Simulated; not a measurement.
# I(V) of Ta(110) / 5.25 Å vacuum / Ta(110), part 2 of 2

Wanted: I(V), the biased transmission and the potential profile of Ta(110) / 5.25 Å vacuum / Ta(110).

unnamed code; plane-wave DFT, PBE, PAW files; density and current solved under bias between two reservoirs (Landauer), atoms on ideal sites.

So far. Step 2 (Current against voltage): The biased cycles converged, and the potential of a lead differs from one period to the next by at most 78 meV, more than the few hundredths of an eV wanted.

## Step 4: The same junction, with changed settings

A repeat with a changed input, to see how far the result depends on it.

This step: plane-wave DFT, PBE, PAW files; density and current solved under bias between two reservoirs (Landauer), atoms on ideal sites; changed: output.current_voltage.kmesh = [12, 12].

Input file input.yaml:

```yaml
crystal:
  lattice:
    - [1.65128, -2.3352625713, 0.0]
    - [1.65128, 2.3352625713, 0.0]
    - [0.0, 0.0, 65.9552514255]
  atoms:
    - { symbol: Ta, position: [0.0, 0.0, 0.1061325649] }
    - { symbol: Ta, position: [0.5, 0.5, 0.1415393372] }
    - { symbol: Ta, position: [0.0, 0.0, 0.1769461095] }
    - { symbol: Ta, position: [0.5, 0.5, 0.2123528819] }
    - { symbol: Ta, position: [0.0, 0.0, 0.2477596542] }
    - { symbol: Ta, position: [0.5, 0.5, 0.2831664265] }
    - { symbol: Ta, position: [0.0, 0.0, 0.3185731989] }
    - { symbol: Ta, position: [0.5, 0.5, 0.3539799712] }
    - { symbol: Ta, position: [0.0, 0.0, 0.3893867435] }
    - { symbol: Ta, position: [0.5, 0.5, 0.4247935158] }
    - { symbol: Ta, position: [0.0, 0.0, 0.4602002882] }
    - { symbol: Ta, position: [0.0, 0.0, 0.5397997118] }
    - { symbol: Ta, position: [0.5, 0.5, 0.5752064842] }
    - { symbol: Ta, position: [0.0, 0.0, 0.6106132565] }
    - { symbol: Ta, position: [0.5, 0.5, 0.6460200288] }
    - { symbol: Ta, position: [0.0, 0.0, 0.6814268011] }
    - { symbol: Ta, position: [0.5, 0.5, 0.7168335735] }
    - { symbol: Ta, position: [0.0, 0.0, 0.7522403458] }
    - { symbol: Ta, position: [0.5, 0.5, 0.7876471181] }
    - { symbol: Ta, position: [0.0, 0.0, 0.8230538905] }
    - { symbol: Ta, position: [0.5, 0.5, 0.8584606628] }
    - { symbol: Ta, position: [0.0, 0.0, 0.8938674351] }
kpoints:
  mp_grid: { grid: [7, 7, 1] }
hamiltonian:
  xc: pbe
scf:
  occupations: { method: fermi_dirac, width: 0.1 }
  max_iter: 80
output:
  current_voltage:
    leads: [[4, 6], [15, 17]]
    bias: [0.3, 0.6, 1.0, 1.5, 2.0]
    kmesh: [12, 12]
    de: 0.036
    electrode_ends: [10, 11]
  write_potential: true
  write_density: true
  volumetric_format: npy
```

The run is started by

```bash
> dft run input.yaml --threads 4 --pin off --max-ram 15360MiB --backend cpu --events-out ev --progress --plain --runs-dir out
```

Numbers of over 12 decimals in the logs are rounded to 6 here.

What it wrote:

```text
[...]
Crystal: 22 atoms, lattice volume = 508.670 Å³
Basis set: ecut = 420 eV, 9979 PW (Γ)
Bands: 172, of which v1, the nominal top of the filled ones, is band 143 counted from 1 (142 counted from 0)
Symmetry: 8 space group operations
[...]
k-points: 16 of 49
[...]
SCF iter   1: F=—  HF=-218506.405733 eV  |F-HF|=—  |Δ(HF+E_count)|=         —  Δρ=1.57e-2  dr2=1.42e2  ethr=1.77e-3  ⟨swp⟩=8.2  Hψ=12543  notcnv=0  defer=24
[...]
SCF iter   8: F=-218505.639998 eV  HF=-218505.639998 eV  |F-HF|=1.57e-8  |Δ(HF+E_count)|=   3.29e-8  Δρ=1.78e-6  dr2=4.25e-8  ethr=3.50e-11  ⟨swp⟩=15.2  Hψ=9979  notcnv=0
SCF 1 converged in 8 iterations: F = -218505.639998 eV  dr2 = 4.25e-8
[...]
bias +0 V, iteration  1: dr2 2.89e-1 eV, mean Fermi level 13.5833 eV
bias +0 V, iteration  2: dr2 1.05e-3 eV, mean Fermi level 13.5838 eV
bias +0 V, iteration  3: dr2 3.12e-4 eV, mean Fermi level 13.5839 eV
bias +0 V, iteration  4: dr2 1.18e-5 eV, mean Fermi level 13.5841 eV
bias +0 V, iteration  5: dr2 9.03e-7 eV, mean Fermi level 13.5842 eV
bias +0 V, iteration  6: dr2 6.29e-8 eV, mean Fermi level 13.5842 eV
bias +0.3 V, iteration  1: dr2 2.64e2 eV, mean Fermi level 13.5979 eV
bias +0.3 V, iteration  2: dr2 2.29e1 eV, mean Fermi level 13.5856 eV
bias +0.3 V, iteration  3: dr2 3.83e-1 eV, mean Fermi level 13.5848 eV
bias +0.3 V, iteration  4: dr2 3.17e-3 eV, mean Fermi level 13.5844 eV
bias +0.3 V, iteration  5: dr2 5.79e-5 eV, mean Fermi level 13.5844 eV
bias +0.3 V, iteration  6: dr2 4.74e-6 eV, mean Fermi level 13.5844 eV
bias +0.3 V, iteration  7: dr2 6.79e-7 eV, mean Fermi level 13.5844 eV
bias +0.3 V, iteration  8: dr2 3.84e-8 eV, mean Fermi level 13.5844 eV
bias +0.6 V, iteration  1: dr2 4.49e-1 eV, mean Fermi level 13.5839 eV
bias +0.6 V, iteration  2: dr2 4.78e-2 eV, mean Fermi level 13.5831 eV
bias +0.6 V, iteration  3: dr2 1.45e-3 eV, mean Fermi level 13.5830 eV
bias +0.6 V, iteration  4: dr2 1.61e-4 eV, mean Fermi level 13.5830 eV
bias +0.6 V, iteration  5: dr2 3.95e-6 eV, mean Fermi level 13.5830 eV
bias +0.6 V, iteration  6: dr2 1.15e-6 eV, mean Fermi level 13.5830 eV
bias +0.6 V, iteration  7: dr2 1.33e-7 eV, mean Fermi level 13.5830 eV
bias +0.6 V, iteration  8: dr2 1.99e-8 eV, mean Fermi level 13.5830 eV
bias +1 V, iteration  1: dr2 2.69e0 eV, mean Fermi level 13.5821 eV
bias +1 V, iteration  2: dr2 2.56e-1 eV, mean Fermi level 13.5802 eV
bias +1 V, iteration  3: dr2 5.62e-2 eV, mean Fermi level 13.5815 eV
bias +1 V, iteration  4: dr2 1.97e-2 eV, mean Fermi level 13.5814 eV
bias +1 V, iteration  5: dr2 7.91e-4 eV, mean Fermi level 13.5814 eV
bias +1 V, iteration  6: dr2 6.57e-5 eV, mean Fermi level 13.5814 eV
bias +1 V, iteration  7: dr2 4.65e-5 eV, mean Fermi level 13.5813 eV
bias +1 V, iteration  8: dr2 2.72e-6 eV, mean Fermi level 13.5813 eV
bias +1 V, iteration  9: dr2 7.32e-7 eV, mean Fermi level 13.5813 eV
bias +1 V, iteration 10: dr2 1.73e-7 eV, mean Fermi level 13.5813 eV
bias +1 V, iteration 11: dr2 1.13e-8 eV, mean Fermi level 13.5813 eV
bias +1.5 V, iteration  1: dr2 3.55e-1 eV, mean Fermi level 13.5755 eV
bias +1.5 V, iteration  2: dr2 1.93e-1 eV, mean Fermi level 13.5766 eV
bias +1.5 V, iteration  3: dr2 6.70e-2 eV, mean Fermi level 13.5769 eV
bias +1.5 V, iteration  4: dr2 1.78e-2 eV, mean Fermi level 13.5773 eV
bias +1.5 V, iteration  5: dr2 6.43e-3 eV, mean Fermi level 13.5775 eV
bias +1.5 V, iteration  6: dr2 1.76e-3 eV, mean Fermi level 13.5771 eV
bias +1.5 V, iteration  7: dr2 7.10e-5 eV, mean Fermi level 13.5772 eV
[...]
bias +2 V, iteration  1: dr2 1.69e0 eV, mean Fermi level 13.5847 eV
bias +2 V, iteration  2: dr2 2.47e-1 eV, mean Fermi level 13.5842 eV
bias +2 V, iteration  3: dr2 2.93e-2 eV, mean Fermi level 13.5845 eV
bias +2 V, iteration  4: dr2 5.48e-3 eV, mean Fermi level 13.5845 eV
bias +2 V, iteration  5: dr2 1.52e-3 eV, mean Fermi level 13.5846 eV
bias +2 V, iteration  6: dr2 5.06e-4 eV, mean Fermi level 13.5846 eV
bias +2 V, iteration  7: dr2 6.05e-5 eV, mean Fermi level 13.5845 eV
bias +2 V, iteration  8: dr2 2.70e-5 eV, mean Fermi level 13.5845 eV
bias +2 V, iteration  9: dr2 1.44e-5 eV, mean Fermi level 13.5846 eV
bias +2 V, iteration 10: dr2 1.00e-6 eV, mean Fermi level 13.5846 eV
bias +2 V, iteration 11: dr2 2.09e-7 eV, mean Fermi level 13.5846 eV
bias +2 V, iteration 12: dr2 7.76e-8 eV, mean Fermi level 13.5846 eV
transmission: 184 of 1806 steps passed
transmission: 362 of 1806 steps passed
[...]
transmission: 1806 of 1806 steps passed
[...]
SCF converged after 8 iterations
Free energy (F): -218505.639998 eV
[...]
Internal energy: -218504.758895 eV  (E = F + TS)
E sigma→0 (E₀):  -218505.199447 eV
Entropy (-TS):   -0.881102 eV (-40.050 meV/atom)
Fermi energy:    13.576978 eV
[...]
--- Band table (eV; the first three rows and the last of 16) ---
  k-point 0: bands = [... 139 lower, 13.9525, 14.1074, 14.1084, 14.1285, 14.1285, 14.1660, 14.2529, 14.2578, ... 25 higher]
  k-point 1: bands = [... 139 lower, 13.6192, 13.6194, 13.7162, 13.7977, 13.8067, 13.8609, 13.8649, 13.8802, ... 25 higher]
  k-point 2: bands = [... 139 lower, 13.1577, 13.1815, 13.1952, 13.2154, 13.2334, 13.2482, 13.2664, 13.3101, ... 25 higher]
  k-point 15: bands = [... 139 lower, 14.3136, 14.8199, 14.8232, 14.8850, 15.0337, 15.0392, 15.1442, 15.5380, ... 25 higher]
--- Current–voltage curve ---
[...]
electrodes : end at 30.35 and 35.60 Å
  density    : 301 bands, filled at a thermal energy of 1.000e-1 eV; current at 300 K
[...]
At 0 V the conductance is 2.3029e-5 S, 2.9859e14 S/m².
```

Elapsed: 31 min, on 4 threads of Arm Neoverse V1, shared host; peak memory 5 GiB.

Residual by cycle:

cycle, log10 residual and a bar from the least value:
```
        1        2.2 ##############################
        2       -0.5 ######################
        3       -1.7 ##################
        4       -3.0 ##############
        5       -3.9 ###########
        6       -5.1 #######
        7       -6.4 ###
        8       -7.4
```

The run finished with changed settings (output.current_voltage.kmesh = [12, 12]); it serves as a test.

The two runs compared:

| quantity | this run | sound run | difference |
| --- | --- | --- | --- |
| conductance at 0 V (S/m²) | 2.986e14 | 2.756e14 | 2.3e13 |
| conductance at 0 V per cell (G₀) | 0.29722 | 0.27434 | 0.0229 |
| current at 0.3 V (A) | 5.415e-6 | 4.806e-6 | 6.1e-7 |
| current at 0.6 V (A) | 6.671e-6 | 6.702e-6 | -3.2e-8 |
| current at 1 V (A) | 6.151e-6 | 6.013e-6 | 1.4e-7 |
| current at 1.5 V (A) | 5.746e-6 | 5.400e-6 | 3.5e-7 |
| current at 2 V (A) | 5.808e-6 | 6.323e-6 | -5.1e-7 |
| I/V at the lowest positive bias, per cell (G₀) | 0.23295 | 0.20677 | 0.0262 |

The two runs differ clearly in the current at 0.3 V: 5.4e-6 A against 4.8e-6 A.

## Step 5: Outcome

| Item | Value |
| --- | --- |
| conductance at 0 V | 2.8e14 S/m² |
| current density at 0.3 V | 6.23e13 A/m² |
| current density at 0.6 V | 8.69e13 A/m² |
| current density at 1 V | 7.80e13 A/m² |
| current density at 1.5 V | 7.00e13 A/m² |
| current density at 2 V | 8.20e13 A/m² |
| voltage drop at 2 V | 1.92 V |

What this shows: The junction passes 8.2e13 A/m² at 2 V and has a conductance of 2.8e14 S/m² at 0 V. With 0.27 G0 per surface cell the junction lies between tunnelling and contact. 96.0 % of the bias falls between the cuts in the two leads at 2 V, the rest at the reservoirs. I/V changes by a factor of 0.20 from 0.3 to 2 V: the curve is sublinear. I/V reads 1, 0.70, 0.38, 0.22 and 0.20 of its value at 0.3 V along the sweep, and the conductance at 0 V is 1.3 of it. The current falls between 0.6 and 1.5 V, a negative differential conductance; with so few voltages its onset is rough. The conductance at 0 V is 1.3 times I/V at 0.3 V: the 0 V transmission averaged over ±0.15 eV is 0.27; the step from there to 0.21 is the change of the transmission under bias. At such a bias the atoms are still frozen at their places and the functional is that of the ground state; both are approximations. The leads' potential fails to repeat by up to 78 meV, more than the few hundredths of an eV wanted. On every other k-point the current differs by up to 21 % (at 1.5 V), so the mesh isn't converged. Spin-orbit coupling is left out, which matters for Ta.

[Logs are printed without paths, hosts, clocks, repeated set-up lines and the standing remarks that a program may print on its own settings, such as how far it seeks lower states.]

[Hosts, paths, dates, database ids (printed as entryN), source tags and the programs' standing remarks are cut or masked in the printed files.]
